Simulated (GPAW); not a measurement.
**O/Hf(0001): converging a work function**

Aim: the settings at which the work function of O/Hf(0001) stops moving.

Program: GPAW 26.7.0. Level of theory: GPAW, PAW setups; slab in vacuum. Results are calculated unless marked as measured.

Most raw output is cut from this account.

### Step 1. Set-up

The cell holds 5 atoms: 4 Hf and 1 O. Cell: a = 3.200 Å, b = 3.200 Å, c = 25.141 Å, α = 90.0°, β = 90.0°, γ = 60.0°. Vacuum lies along c.

### Step 2. Relaxing the atoms

Forces are removed first; all later runs use this geometry. The lowest 2 atoms are held at bulk positions and keep their forces.

Contents of run.py:

```python
import json
import numpy as np
from ase import Atoms
from ase.constraints import FixAtoms
from ase.optimize import BFGS
from gpaw import GPAW, PW

slab = Atoms(
    ['Hf', 'Hf', 'Hf', 'Hf', 'O'],
    positions=[
        [3.20000, 1.84752, 8.00000],
        [0.00000, 0.00000, 10.53120],
        [3.20000, 1.84752, 13.06240],
        [0.00000, 0.00000, 15.59360],
        [1.60000, 0.92376, 17.14110]],
    cell=[[3.2, 0.0, 0.0], [1.6, 2.77128, 0.0], [0.0, 0.0, 25.1411]],
    pbc=[True, True, False])

slab.calc = GPAW(mode=PW(500), xc='PBE', kpts={'size': (11, 11, 1), 'gamma': True},
                 occupations={'name': 'fermi-dirac', 'width': 0.1}, nbands='140%',
                 convergence={'density': 0.0001}, maxiter=200,
                 poissonsolver={'dipolelayer': 'xy'},
                 symmetry={'tolerance': 1e-3, 'extra_ids': [1, 1, 0, 0, 0]}, txt='slab.txt')
result = {}
slab.set_constraint(FixAtoms([0, 1]))
path = []
opt = BFGS(slab, maxstep=0.2)
opt.attach(lambda: path.append((slab.get_potential_energy(), slab.positions.tolist(), slab.get_forces().tolist())))
result['relaxed'] = bool(opt.run(fmax=0.05, steps=30))
result['path'] = path
energy = slab.get_potential_energy()
fermi = slab.calc.get_fermi_level()
v = slab.calc.get_electrostatic_potential().mean((0, 1)) - fermi
n = slab.calc.get_pseudo_density().mean((0, 1))
L = slab.cell[2, 2]
z = np.arange(len(v)) * L / len(v)
low, high = slab.positions[:, 2].min(), slab.positions[:, 2].max()
below, above = np.interp([low - 5.8, high + 5.8], z, v)
slopes = [np.interp(x, z, np.gradient(v, z)) for x in (low - 5.8, high + 5.8)]
eps = np.array([[slab.calc.get_eigenvalues(k, s) for k in range(len(slab.calc.get_ibz_k_points()))]
                for s in range(slab.calc.get_number_of_spins())]) - fermi
top, bottom = eps[eps < 0].max(), eps[eps > 0].min()
dipole = slab.get_dipole_moment()[2]
print(f'energy {energy:.4f} eV, Fermi level {fermi:.4f} eV, dipole {dipole:.5f} e A')
print(f'potential 5.8 A off the faces, from the Fermi level: lower {below:.4f} eV, upper {above:.4f} eV')
print(f'slope of the potential there: lower {slopes[0]:.5f}, upper {slopes[1]:.5f} eV/A')
print(f'nearest levels on the mesh: {top:.4f} and {bottom:.4f} eV')
print('magnetic moment', round(slab.get_magnetic_moment(), 3))
result.update(energy=energy, fermi=fermi, dipole=dipole, below=below, above=above, slopes=slopes, edges=[top, bottom],
              z=z.tolist(), v=v.tolist(), n=n.tolist(), positions=slab.positions.tolist(),
              forces=slab.get_forces(apply_constraint=False).tolist(), moments=slab.get_magnetic_moments().tolist())
json.dump(result, open('result.json', 'w'))
```

Run with:

```
OMP_NUM_THREADS=1 OPENBLAS_NUM_THREADS=1 python run.py
```

Run time: 27 min. Hardware: 1 thread of Arm Neoverse V1, shared host; peak memory 0.28 GiB.

Step by step:

| step | energy less that of the first step (eV) | largest force (eV/Å) |
| --- | --- | --- |
| 1 | 0.0000 | 5.8706 |
| 2 | -0.8804 | 4.7917 |
| 3 | -1.9869 | 0.7461 |
| 4 | -2.0064 | 0.6363 |
| 5 | -2.0193 | 0.5444 |
| 6 | -2.0481 | 0.4156 |
| 7 | -2.0516 | 0.1723 |
| 8 | -2.0523 | 0.0889 |
| 9 | -2.0527 | 0.1193 |
| 10 | -2.0546 | 0.1952 |
| 11 | -2.0571 | 0.2161 |
| 12 | -2.0589 | 0.1451 |
| 13 | -2.0597 | 0.0415 |

The atoms that moved most (Å):

| atom | dx | dy | dz | length |
| --- | --- | --- | --- | --- |
| O5 | 0.000 | 0.000 | -0.426 | 0.426 |
| Hf4 | 0.000 | 0.000 | 0.179 | 0.179 |
| Hf3 | 0.000 | 0.000 | 0.055 | 0.055 |

Final coordinates:

```
Hf O
1.0
     3.20000    0.00000    0.00000
     1.60000    2.77128    0.00000
     0.00000    0.00000   25.14110
Hf O
4 1
Direct
  0.66667 0.66667 0.31820
  0.00000 0.00000 0.41888
  0.66667 0.66667 0.52176
  0.00000 0.00000 0.62735
  0.33333 0.33333 0.66484
```

This step gave:

```yaml
dipole_along_the_normal: -0.007382 e·Å
levels_nearest_the_fermi_level_on_the_mesh: -0.003891, 0.03079 eV from the Fermi level
upper_work_function: 4.546 eV
lower_work_function: 4.416 eV
```

The electrostatic potential energy of an electron (without an applied field's), less the Fermi level, planar mean oscillates, so the rows of the table below give means over windows of 1 Å about each position, cut where the curve ends. Its maxima inside the range that stand out by 2 % of the span (Å: eV): 9.3: -0.411, 11.8: -0.319, 14.4: 0.524. Its minima: 8.0: -22.8, 10.5: -22.6, 13.1: -22.4, 15.7: -23.3.

The electrostatic potential energy of an electron (without an applied field's), less the Fermi level, planar mean by z; means over each step:

z (Å), electrostatic potential energy of an electron (without an applied field's), less the Fermi level, planar mean (eV) and a bar from the least value:
```
        0        4.4 ##############################
        1        4.4 ##############################
        2        4.4 ##############################
        3        4.4 ##############################
        4        4.4 ##############################
        5        4.3 ##############################
        6        3.5 #############################
        7       -3.0 ####################
        8      -18.6 #
        9       -3.3 ####################
       10      -11.4 ##########
       11      -12.8 ########
       12       -2.3 #####################
       13      -17.8 ##
       14       -4.3 ###################
       15       -6.7 ################
       16      -19.2 
       17       -5.8 #################
       18        4.1 #############################
       19        4.5 ##############################
       20        4.5 ##############################
       21        4.5 ##############################
       22        4.5 ##############################
       23        4.5 ##############################
       24        4.5 ##############################
       25        4.5 ##############################
```

The pseudo valence density, planar mean oscillates, so the rows of the table below give means over windows of 2.61 Å about each position, cut where the curve ends. Its maxima inside the range that stand out by 2 % of the span (Å: e/Å³): 8.0: 1.18, 10.6: 1.14, 13.0: 1.15, 15.8: 1.21, 16.6: 0.932. Its minima: 9.3: 0.193, 11.9: 0.180, 14.5: 0.181, 16.4: 0.879.

Pseudo valence density, planar mean against z; means over each step:

z (Å), pseudo valence density, planar mean (e/Å³) and a bar:
```
     1.30       0.00 
     3.92       0.00 
     6.53       0.19 ##########
     9.14       0.55 #############################
    11.75       0.53 ############################
    14.36       0.50 ###########################
    16.97       0.56 ##############################
    19.58       0.00 
    22.19       0.00
```

The relaxation lowered the energy of the cell by 2.06 eV (energies extrapolated to zero smearing; the optimiser's log prints free energies). The largest force left on a free atom is 0.042 eV/Å.

### Step 3. Plane waves, PBE

With the geometry fixed, the planar mean of the potential gives the vacuum level on each side.

run.py, as its differences from that of step 2:

```diff
@@ -3,4 +3,2 @@
 from ase import Atoms
-from ase.constraints import FixAtoms
-from ase.optimize import BFGS
 from gpaw import GPAW, PW
@@ -12,5 +10,5 @@
         [0.00000, 0.00000, 10.53120],
-        [3.20000, 1.84752, 13.06240],
-        [0.00000, 0.00000, 15.59360],
-        [1.60000, 0.92376, 17.14110]],
+        [3.20000, 1.84752, 13.11754],
+        [-0.00000, -0.00000, 15.77234],
+        [1.60000, 0.92376, 16.71470]],
     cell=[[3.2, 0.0, 0.0], [1.6, 2.77128, 0.0], [0.0, 0.0, 25.1411]],
@@ -20,12 +18,6 @@
                  occupations={'name': 'fermi-dirac', 'width': 0.1}, nbands='140%',
-                 convergence={'density': 0.0001}, maxiter=200,
+                 convergence={'density': 1e-05}, maxiter=200,
                  poissonsolver={'dipolelayer': 'xy'},
-                 symmetry={'tolerance': 1e-3, 'extra_ids': [1, 1, 0, 0, 0]}, txt='slab.txt')
+                 symmetry={'tolerance': 1e-3}, txt='slab.txt')
 result = {}
-slab.set_constraint(FixAtoms([0, 1]))
-path = []
-opt = BFGS(slab, maxstep=0.2)
-opt.attach(lambda: path.append((slab.get_potential_energy(), slab.positions.tolist(), slab.get_forces().tolist())))
-result['relaxed'] = bool(opt.run(fmax=0.05, steps=30))
-result['path'] = path
 energy = slab.get_potential_energy()
```

It took 2.6 min on 1 thread; peak memory 0.28 GiB.

This step gave:

```
dipole along the normal                    : -0.007369 e·Å
levels nearest the Fermi level on the mesh : -0.003646, 0.03065 eV from the Fermi level
upper work function                        : 4.545 eV
```

The electrostatic potential energy of an electron (without an applied field's), less the Fermi level, planar mean oscillates, so the rows of the table below give means over windows of 1 Å about each position, cut where the curve ends. Its maxima inside the range that stand out by 2 % of the span (Å: eV): 9.3: -0.411, 11.8: -0.319, 14.4: 0.524. Its minima: 8.0: -22.8, 10.5: -22.6, 13.1: -22.4, 15.7: -23.3.

The electrostatic potential energy of an electron (without an applied field's), less the Fermi level, planar mean by z; means over each step:

| z (Å) | electrostatic potential energy of an electron (without an applied field's), less the Fermi level, planar mean (eV) |
| --- | --- |
| 0 | 4.44 |
| 1 | 4.42 |
| 2 | 4.42 |
| 3 | 4.41 |
| 4 | 4.40 |
| 5 | 4.31 |
| 6 | 3.45 |
| 7 | -2.98 |
| 8 | -18.6 |
| 9 | -3.34 |
| 10 | -11.4 |
| 11 | -12.8 |
| 12 | -2.31 |
| 13 | -17.8 |
| 14 | -4.27 |
| 15 | -6.69 |
| 16 | -19.2 |
| 17 | -5.76 |
| 18 | 4.09 |
| 19 | 4.53 |
| 20 | 4.55 |
| 21 | 4.55 |
| 22 | 4.55 |
| 23 | 4.55 |
| 24 | 4.54 |
| 25 | 4.53 |

The pseudo valence density, planar mean oscillates, so the rows of the table below give means over windows of 2.61 Å about each position, cut where the curve ends. Its maxima inside the range that stand out by 2 % of the span (Å: e/Å³): 8.0: 1.18, 10.6: 1.14, 13.0: 1.15, 15.8: 1.21, 16.6: 0.932. Its minima: 9.3: 0.193, 11.9: 0.180, 14.5: 0.181, 16.4: 0.879.

The pseudo valence density, planar mean by z; means over each step:

z (Å), pseudo valence density, planar mean (e/Å³) and a bar:
```
     1.30       0.00 
     3.92       0.00 
     6.53       0.19 ##########
     9.14       0.55 #############################
    11.75       0.53 ############################
    14.36       0.50 ###########################
    16.97       0.56 ##############################
    19.58       0.00 
    22.19       0.00
```

Force by atom:

| atom | x (eV/Å) | y (eV/Å) | z (eV/Å) | size |
| --- | --- | --- | --- | --- |
| Hf1 | 0.000 | 0.000 | 0.575 | 0.575 |
| Hf2 | 0.000 | 0.000 | -0.533 | 0.533 |
| Hf3 | 0.000 | 0.000 | 0.002 | 0.002 |
| Hf4 | 0.000 | 0.000 | 0.042 | 0.042 |
| O5 | 0.000 | 0.000 | -0.037 | 0.037 |

The potential is flat to 9.6e-4 eV/Å where it is read, so the vacuum is wide enough.

### Step 4. Cutoff 200

The cutoff limits how sharply the smooth valence waves can vary, which tells mostly near the atoms.

run.py, as its differences from that of step 3:

```diff
@@ -16,3 +16,3 @@
 
-slab.calc = GPAW(mode=PW(500), xc='PBE', kpts={'size': (11, 11, 1), 'gamma': True},
+slab.calc = GPAW(mode=PW(200), xc='PBE', kpts={'size': (11, 11, 1), 'gamma': True},
                  occupations={'name': 'fermi-dirac', 'width': 0.1}, nbands='140%',
```

The job ended after 34 s (1 thread; peak memory 0.16 GiB).

The run finished. A setting was moved off its sound value on purpose, so it serves as a test and not as the result.

The fault put into the input: a cutoff under that of the base run: the energy of the cell lies 25 eV from the base value (ecut = 200).

Side by side:

| quantity | this run | sound run | difference |
| --- | --- | --- | --- |
| upper work function (eV) | 4.2810 | 4.5454 | -0.264 |
| lower work function (eV) | 4.4701 | 4.4163 | 0.0538 |

The two runs differ clearly in the upper work function: 4.28 eV against 4.55 eV.

### Step 5. Cutoff 300

run.py, as its differences from that of step 4:

```diff
@@ -16,3 +16,3 @@
 
-slab.calc = GPAW(mode=PW(200), xc='PBE', kpts={'size': (11, 11, 1), 'gamma': True},
+slab.calc = GPAW(mode=PW(300), xc='PBE', kpts={'size': (11, 11, 1), 'gamma': True},
                  occupations={'name': 'fermi-dirac', 'width': 0.1}, nbands='140%',
```

Run time: 68 s. Hardware: 1 thread; peak memory 0.19 GiB.

The run finished. A setting was moved off its sound value on purpose, so it serves as a test and not as the result.

The fault put into the input: a cutoff under that of the base run: the energy of the cell lies 6.8 eV from the base value (ecut = 300).

The two runs compared:

| quantity | this run | sound run | difference |
| --- | --- | --- | --- |
| upper work function (eV) | 4.4967 | 4.5454 | -0.0487 |
| lower work function (eV) | 4.4217 | 4.4163 | 0.00536 |

The two runs differ clearly in the upper work function: 4.50 eV against 4.55 eV.

### Step 6. Cutoff 700: ecut = 700

run.py, as its differences from that of step 5:

```diff
@@ -16,3 +16,3 @@
 
-slab.calc = GPAW(mode=PW(300), xc='PBE', kpts={'size': (11, 11, 1), 'gamma': True},
+slab.calc = GPAW(mode=PW(700), xc='PBE', kpts={'size': (11, 11, 1), 'gamma': True},
                  occupations={'name': 'fermi-dirac', 'width': 0.1}, nbands='140%',
```

The job ended after 3.2 min (1 thread; peak memory 0.37 GiB).

Numbers from this step:

```yaml
dipole_along_the_normal: -0.007262 e·Å
levels_nearest_the_fermi_level_on_the_mesh: -0.003567, 0.03024 eV from the Fermi level
upper_work_function: 4.549 eV
lower_work_function: 4.414 eV
```

The electrostatic potential energy of an electron (without an applied field's), less the Fermi level, planar mean oscillates, so the rows of the table below give means over windows of 1 Å about each position, cut where the curve ends. Its maxima inside the range that stand out by 2 % of the span (Å: eV): 9.3: -0.377, 11.9: -0.340, 14.5: 0.512. Its minima: 8.0: -22.8, 10.5: -22.7, 13.0: -22.1, 15.8: -23.4.

Table of electrostatic potential energy of an electron (without an applied field's), less the Fermi level, planar mean by z; means over each step:

| z (Å) | electrostatic potential energy of an electron (without an applied field's), less the Fermi level, planar mean (eV) |
| --- | --- |
| 0 | 4.44 |
| 1 | 4.41 |
| 2 | 4.41 |
| 3 | 4.41 |
| 4 | 4.40 |
| 5 | 4.31 |
| 6 | 3.45 |
| 7 | -2.98 |
| 8 | -18.6 |
| 9 | -3.33 |
| 10 | -11.4 |
| 11 | -12.8 |
| 12 | -2.30 |
| 13 | -17.8 |
| 14 | -4.28 |
| 15 | -6.67 |
| 16 | -19.2 |
| 17 | -5.74 |
| 18 | 4.09 |
| 19 | 4.53 |
| 20 | 4.55 |
| 21 | 4.55 |
| 22 | 4.55 |
| 23 | 4.55 |
| 24 | 4.55 |
| 25 | 4.53 |

The pseudo valence density, planar mean oscillates, so the rows of the table below give means over windows of 1 Å about each position, cut where the curve ends. Its maxima inside the range that stand out by 2 % of the span (Å: e/Å³): 8.0: 1.18, 10.5: 1.18, 13.0: 1.15, 15.9: 1.19, 16.7: 0.942. Its minima: 9.3: 0.193, 11.8: 0.178, 14.5: 0.179, 16.3: 0.870.

Table of pseudo valence density, planar mean by z; means over each step:

| z (Å) | pseudo valence density, planar mean (e/Å³) |
| --- | --- |
| 3 | 3.5e-5 |
| 4 | 3.3e-4 |
| 5 | 0.00294 |
| 6 | 0.0232 |
| 7 | 0.198 |
| 8 | 0.902 |
| 9 | 0.274 |
| 10 | 0.595 |
| 11 | 0.648 |
| 12 | 0.232 |
| 13 | 0.883 |
| 14 | 0.314 |
| 15 | 0.382 |
| 16 | 1.02 |
| 17 | 0.585 |
| 18 | 0.0332 |
| 19 | 9.8e-4 |
| 20 | 3.7e-5 |

Force by atom:

| atom | x (eV/Å) | y (eV/Å) | z (eV/Å) | size |
| --- | --- | --- | --- | --- |
| Hf1 | 0.000 | 0.000 | 0.575 | 0.575 |
| Hf2 | 0.000 | 0.000 | -0.534 | 0.534 |
| Hf3 | 0.000 | 0.000 | 0.002 | 0.002 |
| Hf4 | 0.000 | 0.000 | 0.050 | 0.050 |
| O5 | 0.000 | 0.000 | -0.096 | 0.096 |

The upper face's work function is 4.549 eV, against 4.545 eV in the first plane-wave PBE run at this geometry.

### Step 7. K mesh 4×4

The mesh in the plane samples the bands: a metal's Fermi level needs it dense, and band edges must lie on it.

run.py, as its differences from that of step 6:

```diff
@@ -16,3 +16,3 @@
 
-slab.calc = GPAW(mode=PW(700), xc='PBE', kpts={'size': (11, 11, 1), 'gamma': True},
+slab.calc = GPAW(mode=PW(500), xc='PBE', kpts={'size': (4, 4, 1), 'gamma': True},
                  occupations={'name': 'fermi-dirac', 'width': 0.1}, nbands='140%',
```

Elapsed: 44 s, on 1 thread; peak memory 0.23 GiB.

The run finished with changed settings (kpts = [4, 4]); it serves as a test.

The two runs compared:

| quantity | this run | sound run | difference |
| --- | --- | --- | --- |
| dipole along the normal (e·Å) | -0.010706 | -0.0073692 | -0.00334 |
| upper work function (eV) | 4.5292 | 4.5454 | -0.0162 |
| lower work function (eV) | 4.3321 | 4.4163 | -0.0842 |

One result that differs is the lower work function, 4.33 eV against 4.42 eV.

### Step 8. K mesh 7×7

run.py, as its differences from that of step 7:

```diff
@@ -16,3 +16,3 @@
 
-slab.calc = GPAW(mode=PW(500), xc='PBE', kpts={'size': (4, 4, 1), 'gamma': True},
+slab.calc = GPAW(mode=PW(500), xc='PBE', kpts={'size': (7, 7, 1), 'gamma': True},
                  occupations={'name': 'fermi-dirac', 'width': 0.1}, nbands='140%',
```

It took 83 s on 1 thread; peak memory 0.25 GiB.

The run finished with changed settings (kpts = [7, 7]); it serves as a test.

The two runs compared:

| quantity | this run | sound run | difference |
| --- | --- | --- | --- |
| dipole along the normal (e·Å) | -0.0069792 | -0.0073692 | 3.9e-4 |
| upper work function (eV) | 4.5404 | 4.5454 | -0.00503 |
| lower work function (eV) | 4.4192 | 4.4163 | 0.00294 |

### Step 9. K mesh 16×16: kpts = [16, 16]

run.py, as its differences from that of step 8:

```diff
@@ -16,3 +16,3 @@
 
-slab.calc = GPAW(mode=PW(500), xc='PBE', kpts={'size': (7, 7, 1), 'gamma': True},
+slab.calc = GPAW(mode=PW(500), xc='PBE', kpts={'size': (16, 16, 1), 'gamma': True},
                  occupations={'name': 'fermi-dirac', 'width': 0.1}, nbands='140%',
```

Run time: 4.9 min. Hardware: 1 thread; peak memory 0.34 GiB.

Numbers from this step:

| Item | Value |
| --- | --- |
| dipole along the normal | -0.007352 e·Å |
| levels nearest the Fermi level on the mesh | -0.002370, 0.01699 eV from the Fermi level |
| upper work function | 4.546 eV |
| lower work function | 4.417 eV |

The electrostatic potential energy of an electron (without an applied field's), less the Fermi level, planar mean by z:

| z (Å) | electrostatic potential energy of an electron (without an applied field's), less the Fermi level, planar mean (eV) |
| --- | --- |
| 0.0 | 4.48 |
| 0.5 | 4.42 |
| 1.0 | 4.42 |
| 1.5 | 4.42 |
| 2.0 | 4.42 |
| 2.5 | 4.42 |
| 3.0 | 4.42 |
| 3.5 | 4.41 |
| 4.0 | 4.41 |
| 4.5 | 4.39 |
| 5.0 | 4.33 |
| 5.5 | 4.15 |
| 6.0 | 3.61 |
| 6.5 | 2.11 |
| 7.0 | -1.88 |
| 7.5 | -12.3 |
| 8.0 | -22.8 |
| 8.5 | -11.8 |
| 9.0 | -1.69 |
| 9.5 | -1.34 |
| 10.0 | -10.8 |
| 10.5 | -22.5 |
| 11.0 | -12.8 |
| 11.5 | -2.13 |
| 12.0 | -0.813 |
| 12.5 | -8.43 |
| 13.0 | -21.5 |
| 13.5 | -15.1 |
| 14.0 | -2.64 |
| 14.5 | 0.417 |
| 15.0 | -5.08 |
| 15.5 | -19.1 |
| 16.0 | -20.9 |
| 16.5 | -13.9 |
| 17.0 | -5.18 |
| 17.5 | 2.91 |
| 18.0 | 4.26 |
| 18.5 | 4.49 |
| 19.0 | 4.54 |
| 19.5 | 4.54 |
| 20.0 | 4.55 |
| 20.5 | 4.55 |
| 21.0 | 4.55 |
| 21.5 | 4.55 |
| 22.0 | 4.55 |
| 22.5 | 4.55 |
| 23.0 | 4.55 |
| 23.5 | 4.55 |
| 24.0 | 4.55 |
| 24.5 | 4.55 |
| 25.0 | 4.51 |

The upper face's work function is 4.546 eV, against 4.545 eV in the first plane-wave PBE run at this geometry.

### Step 10. Cost and result by level

Times are for 1 thread of Arm Neoverse V1, shared host. The runs compared:

| no. | run | upper work function (eV) | lower work function (eV) | time | memory (GiB) |
| --- | --- | --- | --- | --- | --- |
| 1 | pw | 4.545 | 4.416 | 2.6 min | 0.28 |
| 2 | cutoff 700 | 4.549 | 4.414 | 3.2 min | 0.37 |
| 3 | k mesh 16×16 | 4.546 | 4.417 | 4.9 min | 0.34 |

[end of part 1 of 2]

[Logs are printed without paths, hosts, clocks, repeated set-up lines and the standing remarks that a program may print on its own settings, such as how far it seeks lower states.]

[Hosts, paths, dates, database ids (printed as entryN), source tags and the programs' standing remarks are cut or masked in the printed files.]
